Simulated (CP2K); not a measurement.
**Core excitations of acetylacetonitrile**

Where do the core excitations of acetylacetonitrile lie (C K edge), and which settings decide that?

Program: CP2K 2026.2. Level of theory: linear-response TDDFT with core-valence separation, all-electron GAPW. Results are calculated unless marked as measured.

## (1) The structure

Bond lengths: C1–C2 1.508 Å, C2–O3 1.229 Å, C2–C4 1.510 Å, C4–C5 1.463 Å, C5–N6 1.161 Å, C1–H7 1.093 Å, C1–H8 1.094 Å, C1–H9 1.093 Å, C4–H10 1.095 Å, C4–H11 1.095 Å. Angles: C1–C2–O3 120.4°, C1–C2–C4 115.8°, O3–C2–C4 123.7°, C2–C1–H7 109.6°, C2–C1–H8 109.8°, C2–C1–H9 109.6°, H7–C1–H8 108.8°, H7–C1–H9 110.2°, H8–C1–H9 108.8°, C2–C4–C5 112.8°, C2–C4–H10 108.1°, C2–C4–H11 108.1°, C5–C4–H10 109.7°, C5–C4–H11 109.7°.

## (2) Geometry

The start structure is a rough guess, built from the bonding pattern.

Contents of run.inp:

```
&GLOBAL
  PROJECT mol
  RUN_TYPE GEO_OPT
  PRINT_LEVEL LOW
  PREFERRED_DIAG_LIBRARY SCALAPACK
&END GLOBAL
&MOTION
  &GEO_OPT
    OPTIMIZER BFGS
    MAX_ITER 60
    MAX_FORCE 6.0E-4
    MAX_DR 6.0E-3
    RMS_DR 3.0E-3
  &END GEO_OPT
&END MOTION
&FORCE_EVAL
  &DFT
    BASIS_SET_FILE_NAME BASIS_MOLOPT_UZH
    POTENTIAL_FILE_NAME POTENTIAL_UZH
    CHARGE 0
    &MGRID
      CUTOFF 320
      REL_CUTOFF 40
    &END MGRID
    &SCF
      EPS_SCF 1.0E-6
      MAX_SCF 60
    &END SCF
    &XC
      &XC_FUNCTIONAL PBE
      &END XC_FUNCTIONAL
    &END XC
  &END DFT
  &SUBSYS
    &CELL
      ABC 13 13 13
      PERIODIC XYZ
    &END CELL
    &TOPOLOGY
      &CENTER_COORDINATES
      &END CENTER_COORDINATES
    &END TOPOLOGY
    &COORD
      C    -1.633400   -0.122100    0.087500
      C    -0.288400    0.460600   -0.267800
      O    -0.212400    1.518300   -0.889900
      C     0.913200   -0.332900    0.186700
      C     2.181600    0.290900   -0.192000
      N     3.222000    0.730500   -0.460300
      H    -1.723700   -0.199900    1.173800
      H    -2.428700    0.528500   -0.287000
      H    -1.738600   -1.108000   -0.372000
      H     0.861600   -0.433300    1.276000
      H     0.846800   -1.332700   -0.255100
    &END COORD
    &KIND C
      BASIS_SET TZV2P-MOLOPT-PBE-GTH-q4
      POTENTIAL GTH-PBE-q4
    &END KIND
    &KIND O
      BASIS_SET TZV2P-MOLOPT-PBE-GTH-q6
      POTENTIAL GTH-PBE-q6
    &END KIND
    &KIND N
      BASIS_SET TZV2P-MOLOPT-PBE-GTH-q5
      POTENTIAL GTH-PBE-q5
    &END KIND
    &KIND H
      BASIS_SET TZV2P-MOLOPT-PBE-GTH-q1
      POTENTIAL GTH-PBE-q1
    &END KIND
  &END SUBSYS
&END FORCE_EVAL
```

Launch:

```
> OMP_NUM_THREADS=2 cp2k.psmp -i run.inp -o run.out
```

Numbers of over 12 decimals in the logs are rounded to 6 here.

What it wrote:

```text
 [... set-up and first SCF ...]
    18 DIIS/Diag.  0.84E-06    1.2     0.00000040       -51.6626987468 -9.17E-13
  *** SCF run converged in    18 steps ***
  Electronic density on regular grids:        -31.9999999735        0.0000000265
  Core density on regular grids:               31.9999999980       -0.0000000020
  Total charge density on r-space grids:        0.0000000245
  Total charge density g-space grids:           0.0000000245
  Overlap energy of the core charge distribution:               8.03699e-06
[...]
Total charge density on r-space grids:        0.0000000560
  Total charge density g-space grids:           0.0000000560
  Overlap energy of the core charge distribution:               7.64139e-06
  Self energy of the core charge distribution:               -126.747561
  Core Hamiltonian energy:                                     38.035615
  Hartree energy:                                              51.698760
  Exchange-correlation energy:                                -14.651664
  Total energy:                                               -51.664843
 ENERGY| Total FORCE_EVAL ( QS ) energy [hartree]            -51.664843
```

Run time: 3.7 min. Hardware: 2 threads of Arm Neoverse V2, shared host; peak memory 1.2 GiB; 6.2 min of CPU time.

The optimisation converged. Bond lengths (Å): C1–C2 1.511, C2–O3 1.218, C2–C4 1.547, C4–C5 1.455, C5–N6 1.163, C–H 1.094 to 1.102.

## (3) C K edge, PBEh(45%), aug-cc-pVDZ

One atom of each bonding pattern is excited: C1 (bonded to C and 3 H), C2 (bonded to 2 C and O), C4 (bonded to 2 C and 2 H) and C5 (bonded to C and N).

Contents of run.inp:

```
&GLOBAL
  PROJECT mol
  RUN_TYPE ENERGY
  PRINT_LEVEL LOW
  PREFERRED_DIAG_LIBRARY SCALAPACK
&END GLOBAL
&FORCE_EVAL
  &DFT
    BASIS_SET_FILE_NAME EMSL_BASIS_SETS
    POTENTIAL_FILE_NAME POTENTIAL
    AUTO_BASIS RI_XAS MEDIUM
    CHARGE 0
    &MGRID
      CUTOFF 300
      REL_CUTOFF 50
      NGRIDS 5
    &END MGRID
    &QS
      METHOD GAPW
    &END QS
    &POISSON
      PERIODIC NONE
      PSOLVER WAVELET
    &END POISSON
    &SCF
      SCF_GUESS ATOMIC
      EPS_SCF 1.0E-07
      MAX_SCF 60
    &END SCF
    &XC
      &XC_FUNCTIONAL
        &HYB_GGA_XC_PBEH
          _BETA 0.45
        &END HYB_GGA_XC_PBEH
      &END XC_FUNCTIONAL
      &HF
        FRACTION 0.45
        &MEMORY
          MAX_MEMORY 4800
        &END MEMORY
      &END HF
    &END XC
    &XAS_TDP
      &DONOR_STATES
        DEFINE_EXCITED BY_INDEX
        ATOM_LIST 1 2 4 5
        STATE_TYPES 1s 1s 1s 1s
        N_SEARCH 6
        LOCALIZE
      &END DONOR_STATES
      TAMM_DANCOFF T
      N_EXCITED 30
      GRID C 150 200
      &KERNEL
        RI_REGION 3
        &XC_FUNCTIONAL
          &HYB_GGA_XC_PBEH
            _BETA 0.45
          &END HYB_GGA_XC_PBEH
        &END XC_FUNCTIONAL
        &EXACT_EXCHANGE
          FRACTION 0.45
        &END EXACT_EXCHANGE
      &END KERNEL
    &END XAS_TDP
    &LOCALIZE
    &END LOCALIZE
  &END DFT
  &SUBSYS
    &CELL
      ABC 14 14 14
      PERIODIC NONE
    &END CELL
    &TOPOLOGY
      &CENTER_COORDINATES
      &END CENTER_COORDINATES
    &END TOPOLOGY
    &COORD
      C    -1.642008   -0.113966    0.082620
      C    -0.310526    0.497380   -0.288289
      O    -0.199790    1.542687   -0.903323
      C     0.919367   -0.317326    0.176055
      C     2.201173    0.272569   -0.176997
      N     3.233768    0.731259   -0.452259
      H    -1.720729   -0.228987    1.174155
      H    -2.457276    0.517533   -0.281828
      H    -1.733363   -1.122575   -0.348261
      H     0.860656   -0.447567    1.268789
      H     0.848729   -1.331007   -0.250661
    &END COORD
    &KIND C
      BASIS_SET aug-cc-pVDZ
      POTENTIAL ALL
    &END KIND
    &KIND O
      BASIS_SET aug-cc-pVDZ
      POTENTIAL ALL
    &END KIND
    &KIND N
      BASIS_SET aug-cc-pVDZ
      POTENTIAL ALL
    &END KIND
    &KIND H
      BASIS_SET aug-cc-pVDZ
      POTENTIAL ALL
    &END KIND
  &END SUBSYS
&END FORCE_EVAL
```

What it wrote:

```text
[banner, memory and clock lines left out]
 [... set-up lines ...]
 [... banner ...]
 TOTAL NUMBERS AND MAXIMUM NUMBERS
  Total number of            - Atomic kinds:                                   4
                             - Atoms:                                         11
                             - Shell sets:                                    73
                             - Shells:                                        79
                             - Primitive Cartesian functions:                137
                             - Cartesian basis functions:                    195
                             - Spherical basis functions:                    183
  Maximum angular momentum of the orbital basis functions:                     2
 SCF PARAMETERS         Density guess:                                    ATOMIC
                        max_scf:                                              60
                        max_scf_history:                                       0
                        max_diis:                                              4
                        eps_scf:                                        1.00E-07
                        eps_scf_history:                                0.00E+00
                        eps_diis:                                       1.00E-01
                        eps_eigval:                                     1.00E-05
                        level_shift [a.u.]:                             0.000000
                        Mixing method:                           DIRECT_P_MIXING
                        No outer SCF
 Extrapolation method: initial_guess
 Number of electrons:                                                         44
 Number of occupied orbitals:                                                 22
 Number of molecular orbitals:                                                22
 Number of orbital functions:                                                183
 Number of independent orbital functions:                                    183
 SCF WAVEFUNCTION OPTIMIZATION
  Step     Update method      Time    Convergence         Total energy    Change
     1 P_Mix/Diag. 0.40E+00   13.0     1.16153270      -286.4276614655 -2.86E+02
     2 P_Mix/Diag. 0.40E+00    3.1     0.89622664      -285.6937248565  7.34E-01
     3 P_Mix/Diag. 0.40E+00    3.1     0.47300313      -285.3819533003  3.12E-01
     4 P_Mix/Diag. 0.40E+00    3.0     0.31044507      -285.2434659849  1.38E-01
     5 P_Mix/Diag. 0.40E+00    3.0     0.18784044      -285.1784387095  6.50E-02
     6 P_Mix/Diag. 0.40E+00    3.0     0.11660829      -285.1461421826  3.23E-02
     7 P_Mix/Diag. 0.40E+00    3.1     0.07153677      -285.1292742326  1.69E-02
     8 DIIS/Diag.  0.27E-02    3.0     0.04732455      -285.1200970136  9.18E-03
     9 DIIS/Diag.  0.71E-03    3.0     0.00020853      -285.1077875964  1.23E-02
    10 DIIS/Diag.  0.64E-03    3.1     0.00050804      -285.1077877146 -1.18E-07
    11 DIIS/Diag.  0.82E-03    3.1     0.00211468      -285.1077869426  7.72E-07
    12 DIIS/Diag.  0.29E-03    3.0     0.00023387      -285.1077886493 -1.71E-06
    13 DIIS/Diag.  0.29E-04    3.0     0.00002623      -285.1077886817 -3.24E-08
    14 DIIS/Diag.  0.65E-05    3.0     0.00000429      -285.1077886826 -8.77E-10
    15 DIIS/Diag.  0.40E-05    3.0     0.00000265      -285.1077886826 -4.07E-11
    16 DIIS/Diag.  0.23E-05    3.0     0.00000214      -285.1077886826 -9.44E-12
    17 DIIS/Diag.  0.20E-05    3.1     0.00000116      -285.1077886826 -1.93E-12
    18 DIIS/Diag.  0.64E-06    3.1     0.00000052      -285.1077886826 -7.96E-13
    19 DIIS/Diag.  0.17E-06    3.1     0.00000009      -285.1077886826 -3.41E-13
  *** SCF run converged in    19 steps ***
  Electronic density on regular grids:        -32.8309516636       11.1690483364
  Core density on regular grids:               44.0000000000       -0.0000000000
  Hard and soft densities (Lebedev):         -207.8102325916     -196.6411837935
  Total Rho_soft + Rho1_hard - Rho1_soft      -44.0000004617
  Total charge density (r-space):              -0.0000004617
  Total Rho_soft + Rho0_soft (g-space):        -0.0000005317
  Overlap energy of the core charge distribution:               2.90102e-05
  Self energy of the core charge distribution:               -244.213053
  Core Hamiltonian energy:                                    -41.146691
  Hartree energy:                                              88.243817
  Exchange-correlation energy:                                 -8.962117
  Hartree-Fock Exchange energy:                               -16.751555
  GAPW| Exc from hard and soft atomic rho1:                   -12.913169
  GAPW| local Eh = 1 center integrals:                        -49.365050
  Total energy:                                              -285.107789
  !===========================================================================!
  !                              XAS TDP                                      !
  !    Starting TDDFPT driven X-rays absorption spectroscopy calculations     !
  !===========================================================================!
  # Create and initialize the XAS_TDP environment
 LOCALIZE| The spread relative to a set of orbitals is computed
 LOCALIZE| Orbitals to be localized: Those with index between          1 and        6
 LOCALIZE| Spread defined by the Berry phase operator
 LOCALIZE| Optimal unitary transformation generated by Jacobi algorithm
  XAS_TDP| Reference calculation: Restricted Closed-Shell Kohn-Sham
  XAS_TDP| Tamm-Dancoff Approximation (TDA): On
  XAS_TDP| Transition Dipole Representation: VELOCITY
  XAS_TDP| EPS_PGF_XAS: 1.0E-05 (= EPS_PGF_ORB)
  XAS_TDP| EPS_FILTER: 1.0E-10
  XAS_TDP| Radial Grid(s) Info: Kind,  na,  nr
                                   C, 150, 200
  XAS_TDP| RI Region's Radius:  3.00 Ang
  XAS_TDP| XC Kernel Functional(s) used for the kernel:
 [... set-up lines ...]
  XAS_TDP| Exact Exchange Kernel: Yes
  EXACT_EXCHANGE| Scale: 0.450
  EXACT_EXCHANGE| Potential : Coulomb
  EXACT_EXCHANGE| EPS_SCREENING: 1.0E-08
  XAS_TDP| Overlap matrix occupation:  1.00
  # Localizing core orbitals for better identification
    Spread Functional     sum_in -w_i ln(|z_in|^2)    sum_in w_i(1-|z_in|^2)
                          sum_in w_i(1-|z_in|^2)/n
    Initial Spread (Berry) :                 0.5200404269        0.5195985881
                                             0.0865997647
    Localization by iterative Jacobi rotation
    Localization  for spin   1 converged in      2 iterations
    Spread Functional     sum_in -w_i ln(|z_in|^2)    sum_in w_i(1-|z_in|^2)
                          sum_in w_i(1-|z_in|^2)/n
    Total Spread (Berry) :                   0.5181243782        0.5176861131
                                             0.0862810189
  # Diagonalize localized MOs wrt the KS matrix in the subspace of each excited
    atom for better donor state identification.
  # Assign the relevant subset of the    6  lowest energy MOs to excited atoms
                    Associated    Associated        Distance to   MO spread (Ang^2)
  Spin  MO index    atom index     atom kind    MO center (Ang)   -w_i ln(|z_ij|^2)
     1         3             2             C          8.796E-05           2.755E-02
     1         4             4             C          5.970E-05           2.757E-02
     1         5             5             C          2.192E-05           2.759E-02
     1         6             1             C          1.989E-05           2.757E-02
  # Integrating the xc kernel on the atomic grids ...
      Excited atom, natoms in RI_REGION:
                 1                    9
                 2                   10
                 4                   10
                 5                    7
  # Computing the RI 3-center Coulomb integrals ...
  # Computing the RI 3-center Exchange integrals for batch    1(/   2) of 2 atoms of kind: C
  # Start of calculations for donor state of type 1s for atom   2 of kind C
    The following localized MO(s) have been associated with the donor state(s)
    based on the overlap with the components of a minimal STO basis:
                                             Spin   MO index     overlap(sum)
                                                1          3          0.99237
    The next best overlap for spin 1 is 0.00000 for MO with index    1
    Mulliken population analysis retricted to the associated MO(s) yields:
                                                  Spin  MO index     charge
                                                     1         3      0.992
    Calculations done:
    First singlet XAS excitation energy (eV):                282.152699
  # Start of calculations for donor state of type 1s for atom   4 of kind C
    The following localized MO(s) have been associated with the donor state(s)
    based on the overlap with the components of a minimal STO basis:
                                             Spin   MO index     overlap(sum)
                                                1          4          0.98959
    The next best overlap for spin 1 is 0.00000 for MO with index    1
    Mulliken population analysis retricted to the associated MO(s) yields:
                                                  Spin  MO index     charge
                                                     1         4      0.989
    Calculations done:
    First singlet XAS excitation energy (eV):                284.078125
  # Computing the RI 3-center Exchange integrals for batch    2(/   2) of 2 atoms of kind: C
  # Start of calculations for donor state of type 1s for atom   1 of kind C
    The following localized MO(s) have been associated with the donor state(s)
    based on the overlap with the components of a minimal STO basis:
                                             Spin   MO index     overlap(sum)
                                                1          6          0.99065
    The next best overlap for spin 1 is 0.00000 for MO with index    1
    Mulliken population analysis retricted to the associated MO(s) yields:
                                                  Spin  MO index     charge
                                                     1         6      0.990
    Calculations done:
    First singlet XAS excitation energy (eV):                282.896921
  # Start of calculations for donor state of type 1s for atom   5 of kind C
    The following localized MO(s) have been associated with the donor state(s)
    based on the overlap with the components of a minimal STO basis:
                                             Spin   MO index     overlap(sum)
                                                1          5          0.99594
    The next best overlap for spin 1 is 0.00000 for MO with index    1
    Mulliken population analysis retricted to the associated MO(s) yields:
                                                  Spin  MO index     charge
                                                     1         5      0.996
    Calculations done:
    First singlet XAS excitation energy (eV):                282.527962
  !===========================================================================!
  !     End of TDDFPT driven X-rays absorption spectroscopy calculations      !
  !===========================================================================!
 ENERGY| Total FORCE_EVAL ( QS ) energy [hartree]           -285.107789
```

The job ended after 87 s (2 threads; peak memory 2.1 GiB; 2.5 min of CPU time).

183 basis functions. The leading line of an atom is its first one with 35 % of the strongest within 2.5 eV of its lowest line over the strength cut. The first lines with a strength over 0.0015, states within 0.01 eV together:

```
                      atom  energy (eV)  states  strength, one atom
  C1 (bonded to C and 3 H)       284.00       1              0.0081
                                 284.98       1              0.0246
                                 285.07       1              0.0162
                                 285.56       1              0.0097
                                 285.88       1              0.0105
                                 286.34       1              0.0018
                                 286.60       1              0.0078
  C2 (bonded to 2 C and O)       282.15       1              0.0712
                                 287.13       1              0.0031
                                 287.67       1              0.0171
                                 288.42       1              0.0050
                                 289.48       1              0.0112
                                 289.92       1              0.0028
                                 290.35       1              0.0017
C4 (bonded to 2 C and 2 H)       284.86       1              0.0118
                                 285.37       1              0.0155
                                 285.75       1              0.0017
                                 286.65       1              0.0092
                                 286.79       1              0.0027
                                 286.96       1              0.0063
                                 287.15       1              0.0310
    C5 (bonded to C and N)       282.53       1              0.0533
                                 282.58       1              0.0552
                                 287.02       1              0.0045
                                 287.39       2              0.0067
                                 287.83       1              0.0043
                                 288.84       1              0.0032
                                 290.03       1              0.0018
```

On this uncorrected scale the thresholds (GW2X ionisation energy less its shift, from the run below) lie at C1 286.8, C2 289.5, C4 287.9 and C5 287.4 eV; lines above them are discretised continuum.

Broadened with Gaussians of full width 0.5 eV, alike atoms added (oscillator strength per eV; rows of zeros left out):

```
E (eV)    sum     C1     C2     C4
281.50  0.001  0.000  0.001  0.000
281.75  0.022  0.000  0.022  0.000
282.00  0.110  0.000  0.103  0.000
282.25  0.194  0.000  0.121  0.000
282.50  0.231  0.000  0.035  0.000
282.75  0.137  0.000  0.003  0.000
283.00  0.024  0.001  0.000  0.000
283.25  0.001  0.000  0.000  0.000
283.50  0.001  0.001  0.000  0.000
283.75  0.008  0.007  0.000  0.000
284.00  0.017  0.015  0.000  0.002
284.25  0.009  0.008  0.000  0.002
284.50  0.011  0.005  0.000  0.005
284.75  0.056  0.036  0.000  0.020
285.00  0.101  0.075  0.000  0.024
285.25  0.079  0.049  0.000  0.029
285.50  0.054  0.028  0.000  0.026
285.75  0.039  0.030  0.000  0.009
286.00  0.025  0.023  0.000  0.002
286.25  0.017  0.013  0.000  0.003
286.50  0.036  0.016  0.000  0.017
286.75  0.057  0.013  0.001  0.037
287.00  0.087  0.006  0.005  0.065
287.25  0.097  0.013  0.010  0.059
287.50  0.096  0.030  0.025  0.025
287.75  0.103  0.040  0.030  0.019
288.00  0.066  0.033  0.011  0.014
288.25  0.046  0.020  0.008  0.013
288.50  0.056  0.015  0.011  0.026
288.75  0.068  0.024  0.006  0.029
289.00  0.066  0.027  0.005  0.027
289.25  0.073  0.015  0.014  0.041
289.50  0.077  0.008  0.022  0.044
289.75  0.051  0.006  0.014  0.030
290.00  0.042  0.005  0.008  0.026
290.25  0.039  0.003  0.006  0.026
290.50  0.046  0.007  0.007  0.026
290.75  0.061  0.013  0.017  0.022
291.00  0.051  0.008  0.020  0.009
291.25  0.043  0.007  0.012  0.006
```

[end of part 1 of 3]

[Banner, clock and machine lines of the logs are left out without a mark of their own.]

[Logs are printed without paths, hosts, clocks, repeated set-up lines and the standing remarks that a program may print on its own settings, such as how far it seeks lower states.]

[Hosts, paths, dates, database ids (printed as entryN), source tags and the programs' standing remarks are cut or masked in the printed files.]
